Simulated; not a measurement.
# From contact to tunnelling in a linear Sb chain

Aim: how does the conductance of a linear Sb chain fall as one bond is opened?

Main program and level: unnamed code; DFT PBE, plane waves, PAW; relaxation of a chain's period, in the first sound run; inputs show where later runs differ.

## (1) Set-up

The cell holds 1 atom: 1 Sb. Cell: a = 7.500 Å, b = 7.500 Å, c = 2.585 Å, α = 90.0°, β = 90.0°, γ = 90.0°. Vacuum lies along a and b. The structure's axis is c.

## (2) The relaxed wire

Band widths follow the bond lengths, so the chain is relaxed first. The atoms and the third cell vector are free; the box across stays fixed as vacuum. Moments are seeded so that a magnetic state can form if it lies lower. A Fermi-Dirac smearing is set since the result may be a metal. The pressure printed is a third of the stress's trace over the whole box, vacuum included; only the stress along the axis is relaxed.

Input file input.yaml:

```yaml
crystal:
  lattice:
    - [7.5, 0.0, 0.0]
    - [0.0, 7.5, 0.0]
    - [0.0, 0.0, 2.5854]
  atoms:
    - { symbol: Sb, position: [0.5, 0.5, 0.0], spin: 0.3 }
magnetization:
  spin_polarized: true
kpoints:
  mp_grid: { grid: [1, 1, 31] }
scf:
  occupations: { method: fermi_dirac, width: 0.05 }
hamiltonian:
  xc: pbe
relax:
  cell: { fix: [a, b, alpha, beta, gamma] }
  max_steps: 60
```

The run is started by

```bash
$ dft run input.yaml --threads 4 --pin off --max-ram 8192MiB --backend cpu --events-out ev --progress --plain --runs-dir out
```

Numbers of over 12 decimals in the logs are rounded to 6 here.

Log:

```text
Engine: dft, aarch64-unknown-linux-gnu
Pseudopotentials: kind: paw
Pseudopotential: Sb, paw, valence charge 15, recommended cutoff 420 eV (normal), Sb.paw
Functional definition: PBE
  parameter kappa = 0.804
  parameter beta = 0.066725
  exchange = pbe_x(kappa = kappa, mu = beta*pi^2/3)
  correlation = pbe_c(beta = beta)
Crystal: 1 atoms, lattice volume = 145.429 Å³
Basis set: ecut = 420 eV, 2857 PW (Γ), exchange–correlation on 108×108×36 points (8 copies of the dense FFT grid, shifted against one another)
Bands: 12, of which v1, the nominal top of the filled ones, is band 8 counted from 1 (7 counted from 0)
Symmetry: 16 space group operations
Space group: P4/mmm (ITA 123), of the structure as read, at distance tolerance 5.3e-5 Å
Magnetic group: BNS 123.339 (UNI 999), of the structure as read, at distance tolerance 5.3e-5 Å
k-points: 16 of 31
Non-local potential: Sb, projectors of the file, l = 0: 2, l = 1: 2, l = 2: 2, l = 3: 2
PAW form: soft (Blöchl's): semilocal exchange-correlation on the pseudo side does not see the compensation charge
PAW one-centre angular grid: Sb, 590 points (default); XC on 64 Gauss nodes
Initial density: superposition of atomic densities (neutral atoms: chi_scale 0, normalization atom)
Starting moments: Σ|m| = 0.3 μB on 1 of 1 site
Initial wavefunctions: pseudopotential atomic-orbital guess
Functional: x = pbe(κ = 0.804, μ = 0.219515), c = pbe(β = 0.066725)
iter 1 solved again at ethr=5.70e-4 eV; its pass at ethr=3.10e-3 eV (dr2=8.55e-2 eV) is discarded
SCF iter   1: F=—  HF=-6483.257765 eV  |F-HF|=—  |Δ(HF+E_count)|=         —  Δρ=7.73e-3 (↑7.73e-3 ↓7.70e-3)  dr2=8.87e-2  dr2_m=6.76e-2  M=0.050 μB ∫|m|=0.050 μB  β_m=0.30  ethr=5.70e-4  ⟨swp⟩=1.0  Hψ=3451  notcnv=0
preconditioner: auto → LDOS  [metal: Δε(μ)=0.086 eV  Ē_g=9.674 eV  σ=0.050 eV  W_gap=0.38  n_scr=12 (ndim 8)  ℏωp=6.9 eV  f_vac=0.630  D(μ)=1.06/eV (n_scr^D=4)]
spin=Collinear: LDOS preconditioning applied to the charge; magnetization (m = ρ↑ − ρ↓) channel mixes plain (no charge-response kernel on spin).
SCF iter   2: F=—  HF=-6483.244078 eV  |F-HF|=—  |Δ(HF+E_count)|=   1.37e-2  Δρ=5.54e-3 (↑5.31e-3 ↓5.54e-3)  dr2=4.33e-2  dr2_m=3.39e-2  M=0.041 μB ∫|m|=0.041 μB  β_m=0.30  ethr=5.70e-4  ⟨swp⟩=2.0  Hψ=482  notcnv=0
SCF iter   3: F=—  HF=-6483.231950 eV  |F-HF|=—  |Δ(HF+E_count)|=   1.21e-2  Δρ=3.85e-3 (↑3.40e-3 ↓3.85e-3)  dr2=2.22e-3  dr2_m=1.70e-2  M=0.034 μB ∫|m|=0.034 μB  β_m=0.30  ethr=2.89e-4  ⟨swp⟩=2.7  Hψ=645  notcnv=0
SCF iter   4: F=—  HF=-6483.234242 eV  |F-HF|=—  |Δ(HF+E_count)|=   2.29e-3  Δρ=2.56e-3 (↑2.52e-3 ↓2.56e-3)  dr2=6.69e-4  dr2_m=8.51e-3  M=0.029 μB ∫|m|=0.029 μB  β_m=0.30  ethr=1.48e-5  ⟨swp⟩=2.5  Hψ=686  notcnv=0
SCF iter   5: F=—  HF=-6483.235028 eV  |F-HF|=—  |Δ(HF+E_count)|=   7.86e-4  Δρ=1.85e-3 (↑1.85e-3 ↓1.74e-3)  dr2=3.38e-5  dr2_m=4.28e-3  M=0.025 μB ∫|m|=0.025 μB  β_m=0.30  ethr=4.46e-6  ⟨swp⟩=2.0  Hψ=586  notcnv=0
SCF iter   6: F=—  HF=-6483.235416 eV  |F-HF|=—  |Δ(HF+E_count)|=   3.88e-4  Δρ=1.28e-3 (↑1.27e-3 ↓1.28e-3)  dr2=6.51e-6  dr2_m=2.15e-3  M=0.021 μB ∫|m|=0.021 μB  β_m=0.30  ethr=2.25e-7  ⟨swp⟩=2.0  Hψ=626  notcnv=0
SCF iter   7: F=—  HF=-6483.235618 eV  |F-HF|=—  |Δ(HF+E_count)|=   2.02e-4  Δρ=9.11e-4 (↑8.97e-4 ↓9.11e-4)  dr2=1.99e-6  dr2_m=1.09e-3  M=0.018 μB ∫|m|=0.018 μB  β_m=0.30  ethr=4.34e-8  ⟨swp⟩=2.1  Hψ=456  notcnv=0
Mixer restart at iter 7: flushing history
spin-set hold released at iteration 7 (site moments contracting): the magnetisation degrees of freedom join the quasi-Newton model from the next iteration; the mixer history was flushed
SCF iter   8: F=—  HF=-6483.235728 eV  |F-HF|=—  |Δ(HF+E_count)|=   1.10e-4  Δρ=6.48e-4 (↑6.41e-4 ↓6.48e-4)  dr2=9.95e-7  dr2_m=5.53e-4  M=0.015 μB ∫|m|=0.015 μB  β_m=0.65  ethr=1.33e-8  ⟨swp⟩=2.3  Hψ=545  notcnv=0
SCF iter   9: F=—  HF=-6483.235883 eV  |F-HF|=—  |Δ(HF+E_count)|=   1.54e-4  Δρ=4.62e-5 (↑4.40e-5 ↓4.62e-5)  dr2=4.27e-8  dr2_m=2.70e-6  M=0.006 μB ∫|m|=0.006 μB  β_m=0.82  ethr=6.63e-9  ⟨swp⟩=3.1  Hψ=705  notcnv=0
SCF iter  10: F=—  HF=-6483.235909 eV  |F-HF|=—  |Δ(HF+E_count)|=   2.65e-5  Δρ=2.66e-5 (↑2.55e-5 ↓2.66e-5)  dr2=6.55e-9  dr2_m=9.02e-7  M=0.003 μB ∫|m|=0.003 μB  β_m=0.91  ethr=2.85e-10  ⟨swp⟩=5.1  Hψ=1328  notcnv=0
SCF iter  11: F=—  HF=-6483.235914 eV  |F-HF|=—  |Δ(HF+E_count)|=   4.94e-6  Δρ=1.94e-6 (↑1.85e-6 ↓1.94e-6)  dr2=4.53e-9  dr2_m=3.03e-9  M=0.000 μB ∫|m|=0.000 μB  β_m=0.89  ethr=4.37e-11  ⟨swp⟩=5.4  Hψ=1342  notcnv=0
SCF iter  12: F=—  HF=-6483.235914 eV  |F-HF|=—  |Δ(HF+E_count)|=   1.64e-8  Δρ=5.72e-7 (↑5.72e-7 ↓4.98e-7)  dr2=8.56e-10  dr2_m=1.52e-10  M=0.000 μB ∫|m|=0.000 μB  β_m=0.83  ethr=3.02e-11  ⟨swp⟩=4.0  Hψ=1072  notcnv=0
SCF iter  13: F=-6483.235914 eV  HF=-6483.235914 eV  |F-HF|=1.00e-11  |Δ(HF+E_count)|=  2.99e-10  Δρ=1.29e-7 (↑1.29e-7 ↓8.67e-8)  dr2=4.06e-11  dr2_m=9.25e-12  M=0.000 μB ∫|m|=0.000 μB  ethr=5.70e-12  ⟨swp⟩=3.0  Hψ=940  notcnv=0
WARN: the starting moments were not kept: the SCF closed with an absolute magnetisation of 8.9e-6 μB, where they sum to 0.3 μB in size (1 site). That is at most 0.1 of that sum. Measured as dr2_m measures the in/out step, that magnetisation stands 6.7e-12 eV from none, at or under the dr2_threshold of 1.0e-7 eV: it is no larger than a step whose dr2_m would equal this threshold. The system may hold no moment; this SC [...]
SCF 1 converged in 13 iterations: F = -6483.235914 eV  dr2 = 4.06e-11
  greatest PAW one-centre occupation: 0.996 electrons in one spin orbital (limit 2), on the Sb atom at site 0 (counted from 0), in its partial waves of l = 2
relax step   1: F+E_penalty+E_count = -6483.23591409 eV  Δ(F+E_penalty+E_count) = +0.000e0 eV  max|allowed force component| = 0.000e0 eV/Å  Δτ_max = 0.0000 Å  P = +1.398 GPa  Ω = 145.429 Å³  fix = [a, b, alpha, beta, gamma]  reactions: a +0.216, b +0.216 GPa  (13 SCF iters, dr2 threshold 1.00e-7 eV, accepted)
Crystal: 1 atoms, lattice volume = 152.518 Å³
Basis set: ecut = 420 eV, 3033 PW (Γ), exchange–correlation on 108×108×36 points (8 copies of the dense FFT grid, shifted against one another)
Initial density: handed on by an earlier stage of this run
Starting moments: Σ|m| = 0.3 μB on 1 of 1 site; this step starts from the density that it was given
Initial wavefunctions: those handed on with the density
iter 1 solved again at ethr=1.34e-5 eV; its pass at ethr=3.10e-3 eV (dr2=2.01e-3 eV) is discarded
[...]
iter 5 did not close the SCF: its close was put off for a magnetic moment that had not settled (scf_convergence_deferred on its scf_iter line)
SCF iter   5: F=-6483.310850 eV  HF=-6483.310850 eV  |F-HF|=1.52e-9  |Δ(HF+E_count)|=   3.86e-8  Δρ=8.27e-7 (↑8.27e-7 ↓5.17e-7)  dr2=1.92e-9  dr2_m=3.50e-10  M=-0.000 μB ∫|m|=0.000 μB  β_m=0.85  ethr=1.24e-10  ⟨swp⟩=2.0  Hψ=1195  notcnv=0
iter 6 did not close the SCF: its close was put off for a magnetic moment that had not settled (scf_convergence_deferred on its scf_iter line)
SCF iter   6: F=-6483.310850 eV  HF=-6483.310850 eV  |F-HF|=8.00e-11  |Δ(HF+E_count)|=   2.49e-9  Δρ=2.22e-7 (↑2.22e-7 ↓1.88e-7)  dr2=7.76e-11  dr2_m=3.83e-11  M=-0.000 μB ∫|m|=0.000 μB  β_m=0.92  ethr=1.28e-11  ⟨swp⟩=1.6  Hψ=1079  notcnv=0
SCF iter   7: F=-6483.310850 eV  HF=-6483.310850 eV  |F-HF|=1.91e-11  |Δ(HF+E_count)|=  1.52e-10  Δρ=7.66e-8 (↑7.66e-8 ↓6.86e-8)  dr2=2.34e-12  dr2_m=6.91e-12  M=-0.000 μB ∫|m|=0.000 μB  ethr=1.00e-12  ⟨swp⟩=1.1  Hψ=1040  notcnv=0
the starting moments were not kept: the SCF closed with an absolute magnetisation of 1.0e-5 μB, where they sum to 0.3 μB in size (1 site). That is at most 0.1 of that sum. Measured as dr2_m measures the in/out step, that magnetisation stands 9.3e-12 eV from none, at or under the dr2_threshold of 1.0e-7 eV: it is no larger than a step whose dr2_m would equal this threshold.
SCF 3 converged in 7 iterations: F = -6483.310850 eV  dr2 = 2.34e-12
relax step   3: F+E_penalty+E_count = -6483.31084971 eV  Δ(F+E_penalty+E_count) = -1.204e-3 eV  max|allowed force component| = 0.000e0 eV/Å  Δτ_max = 0.0000 Å  P = +0.198 GPa  Ω = 153.273 Å³  energy of the carried Pulay correction = -3.650e-4 eV  fix = [a, b, alpha, beta, gamma]  reactions: a +0.217, b +0.217 GPa  (7 SCF iters, dr2 threshold 1.00e-7 eV, accepted)
[...]
relax step   4: F+E_penalty+E_count = -6483.31108776 eV  Δ(F+E_penalty+E_count) = -2.380e-4 eV  max|allowed force component| = 0.000e0 eV/Å  Δτ_max = 0.0000 Å  P = +0.136 GPa  Ω = 153.895 Å³  energy of the carried Pulay correction = -3.932e-4 eV  fix = [a, b, alpha, beta, gamma]  reactions: a +0.216, b +0.216 GPa  (7 SCF iters, dr2 threshold 6.37e-8 eV, accepted)
Basis set: ecut = 420 eV, 3057 PW (Γ), exchange–correlation on 108×108×40 points (8 copies of the dense FFT grid, shifted against one another)
Initial wavefunctions: pseudopotential atomic-orbital guess (no wavefunctions were taken with the density)
iter 1 solved again at ethr=1.06e-6 eV; its pass at ethr=3.10e-3 eV (dr2=1.59e-4 eV) is discarded
SCF iter   1: F=—  HF=-6483.311342 eV  |F-HF|=—  |Δ(HF+E_count)|=         —  Δρ=1.17e-5 (↑1.17e-5 ↓1.17e-5)  dr2=1.42e-7  dr2_m=5.52e-13  M=-0.000 μB ∫|m|=0.000 μB  β_m=0.30  ethr=1.06e-6  ⟨swp⟩=2.9  Hψ=3726  notcnv=0
eigensolver tolerance schedule: the retry pair's looser diagonalisation over-reported the residual by 1122.83 of it (diagonalisation noise at 0.63 of the residual, at the tolerance the schedule requests for it); recorded, not acted on — ethr = c·dr2/N_el stays at c = 1.0e-1
preconditioner: auto → none  [insulator: Δε(μ)=0.137 eV  Ē_g=9.050 eV  σ=0.050 eV  W_gap=0.59  n_scr=12 (ndim 8)  ℏωp=6.7 eV  f_vac=0.643  D(μ)=1.30/eV (n_scr^D=8)  ε∞_Penn≈1.5]
SCF iter   2: F=—  HF=-6483.311342 eV  |F-HF|=—  |Δ(HF+E_count)|=   9.29e-7  Δρ=7.85e-6 (↑7.85e-6 ↓7.85e-6)  dr2=5.65e-8  dr2_m=3.91e-13  M=-0.000 μB ∫|m|=0.000 μB  β_m=0.53  ethr=9.45e-10  ⟨swp⟩=2.3  Hψ=645  notcnv=0
SCF iter   3: F=—  HF=-6483.311342 eV  |F-HF|=—  |Δ(HF+E_count)|=   5.84e-7  Δρ=1.64e-6 (↑1.64e-6 ↓1.64e-6)  dr2=3.72e-9  dr2_m=1.09e-13  M=-0.000 μB ∫|m|=0.000 μB  β_m=0.54  ethr=3.77e-10  ⟨swp⟩=2.4  Hψ=631  notcnv=0
SCF iter   4: F=—  HF=-6483.311342 eV  |F-HF|=—  |Δ(HF+E_count)|=   1.06e-8  Δρ=3.76e-7 (↑3.76e-7 ↓3.75e-7)  dr2=2.82e-10  dr2_m=4.26e-14  M=-0.000 μB ∫|m|=0.000 μB  β_m=0.61  ethr=2.48e-11  ⟨swp⟩=2.1  Hψ=480  notcnv=0
SCF iter   5: F=—  HF=-6483.311342 eV  |F-HF|=—  |Δ(HF+E_count)|=   3.82e-7  Δρ=6.56e-8 (↑6.56e-8 ↓6.41e-8)  dr2=1.99e-11  dr2_m=1.57e-14  M=-0.000 μB ∫|m|=0.000 μB  β_m=0.68  ethr=1.88e-12  ⟨swp⟩=2.5  Hψ=512  notcnv=0
SCF iter   6: F=-6483.311342 eV  HF=-6483.311342 eV  |F-HF|=9.09e-13  |Δ(HF+E_count)|=  1.46e-11  Δρ=9.77e-9 (↑9.77e-9 ↓9.55e-9)  dr2=2.96e-13  dr2_m=4.63e-15  M=-0.000 μB ∫|m|=0.000 μB  ethr=1.00e-12  ⟨swp⟩=5.8  Hψ=1383  notcnv=0
the starting moments were not kept: the SCF closed with an absolute magnetisation of 2.0e-7 μB, where they sum to 0.3 μB in size (1 site). That is at most 0.1 of that sum. Measured as dr2_m measures the in/out step, that magnetisation stands 3.6e-15 eV from none, at or under the dr2_threshold of 1.0e-11 eV: it is no larger than a step whose dr2_m would equal this threshold.
SCF 5 converged in 6 iterations: F = -6483.311342 eV  dr2 = 2.96e-13
relax step   5: F+E_penalty+E_count = -6483.31134175 eV  Δ(F+E_penalty+E_count) = -2.540e-4 eV  max|allowed force component| = 0.000e0 eV/Å  Δτ_max = 0.0000 Å  P = +0.133 GPa  Ω = 153.895 Å³  fix = [a, b, alpha, beta, gamma]  reactions: a +0.215, b +0.215 GPa  stress off target by 3.01e-2 GPa on what of the cell is left free  SCF on the basis re-selected at this cell (its energy is not comparable with the rows above)  (6 SCF iters)
basis re-selected at this cell: Δ(F+E_penalty+E_count) = -2.540e-4 eV, ΔP = -0.003 GPa vs the last step (what re-selecting the basis moved, of the pressure what is left beyond the Pulay correction that the steps carried, after the strain that the cell walked since its last selection, with what the two solves' SCF thresholds leave and, on support functions, any second-order correction that the steps lacked; it is no measure of the basis error at this ecutwfc). The dense FFT grid was sized anew with the basis: this SCF ran on 54×54×20 points, the steps before it on 54×54×18, so part of this shift can come from that change (see relax.cell in the input reference). [rest of the remark cut]
SCF converged after 6 iterations
Magnetization: -0.0000 μB (7.5000 up, 7.5000 down)
Absolute magnetization: 0.0000 μB (∫|ρ↑−ρ↓|, with the PAW one-centre terms)
Spin contamination: 0.0000 ħ² per cell (⟨S²⟩ above its minimum at these occupations)
Per-site moments (μB) at R_I (Å): [(-8.080942006586287e-8, 1.128567)]
Free energy (F): -6483.311342 eV
Harris-Foulkes:  -6483.311342 eV  (|F-HF|=9.09e-13)
Internal energy: -6483.301071 eV  (E = F + TS)
E sigma→0 (E₀):  -6483.306206 eV
Entropy (-TS):   -0.010271 eV (-10.271 meV/atom)
Fermi energy:    -1.981673 eV
--- Per-component energies (eV) ---
  E_band       = -337.849709
  E_kinetic    = 205.616519
  E_local      = -3370.187168  (includes V_loc(G=0)·N_el)
  E_nonlocal   = 361.810820
  E_hartree    = 1526.312616
  E_xc         = -136.962619
  E_vxc        = -94.122459  (∫ρ·V_xc dr)
  E_paw        = -4574.854669  (= ΣΔE_a)
  E_vpaw       = -493.592624  (= ΣTr[D̂ρ^β])
  E_aug_tail   = -0.000002  (compensation charges beyond the density's cutoff)
  E_ewald      = -495.036568
  E_smearing   = -0.010271  (= −TS)
  E_closure    = -0.000000  (closes the sum)
  Σ components = -6483.311342   (vs F -6483.311342, Δ=0.00e0)
--- Forces (eV/Å), atoms counted from 1 ---
  atom   1  Sb     0.00000000     0.00000000     0.00000000
  max |Σ_I F_I| component: 1.14e-28 eV/Å
--- Stress (GPa, compression-positive) ---
        0.214795       0.000000       0.000000
        0.000000       0.214795       0.000000
        0.000000       0.000000      -0.030081
  P = ⅓ Tr σ = 0.1332 GPa (1.332 kbar)
--- Relaxed structure (4 steps of the walk, 4 accepted, 1 SCFs on fresh bases) ---
  F+E_penalty+E_count = -6483.31134175 eV   max|allowed force component| = 0.000e0 eV/Å   (the final SCF, on the basis selected at the relaxed cell)
  cell:  # Å, volume = 153.8955 Å³
    - [7.5, 0.0, 0.0]
    - [0.0, 7.5, 0.0]
    - [0.0, 0.0, 2.735919]
  atoms:
    - { symbol: Sb, position: [0.5, 0.5, 0.0] }
```

Elapsed: 6.7 s, on 4 threads of Arm Neoverse V1, shared host; peak memory 0.4 GiB; 24 s of CPU time.

Relaxation path:

```
step  energy less that of the first step (eV)  largest force component (eV/Å)  pressure (GPa)  volume (Å³)
   1                                   0.0000                          0.0000            1.40       145.43
   2                                  -0.0737                          0.0000            0.27       152.52
   3                                  -0.0749                          0.0000            0.20       153.27
   4                                  -0.0752                          0.0000            0.14       153.90
  5*                                  -0.0754                          0.0000            0.13       153.90
```

Relaxation steps marked * repeat the geometry before them on a plane-wave basis chosen anew for their cell, so energy and pressure can jump there.

```
cell as run  before  after  change
      c (Å)   2.585  2.736  +5.8 %
```

Final coordinates:

```xyz
1
Lattice="7.5000 0.0000 0.0000 0.0000 7.5000 0.0000 0.0000 0.0000 2.7359" Properties=species:S:1:pos:R:3
Sb    3.7500    3.7500    0.0000
```

Numbers from this step:

- energy at zero smearing: -6483.3062 eV
- cell length along the wire: 2.736 Å

The cell's length comes to 2.736 Å with no moment.

[end of part 1 of 5]

[Logs are printed without paths, hosts, clocks, repeated set-up lines and the standing remarks that a program may print on its own settings, such as how far it seeks lower states.]

[Hosts, paths, dates, database ids (printed as entryN), source tags and the programs' standing remarks are cut or masked in the printed files.]
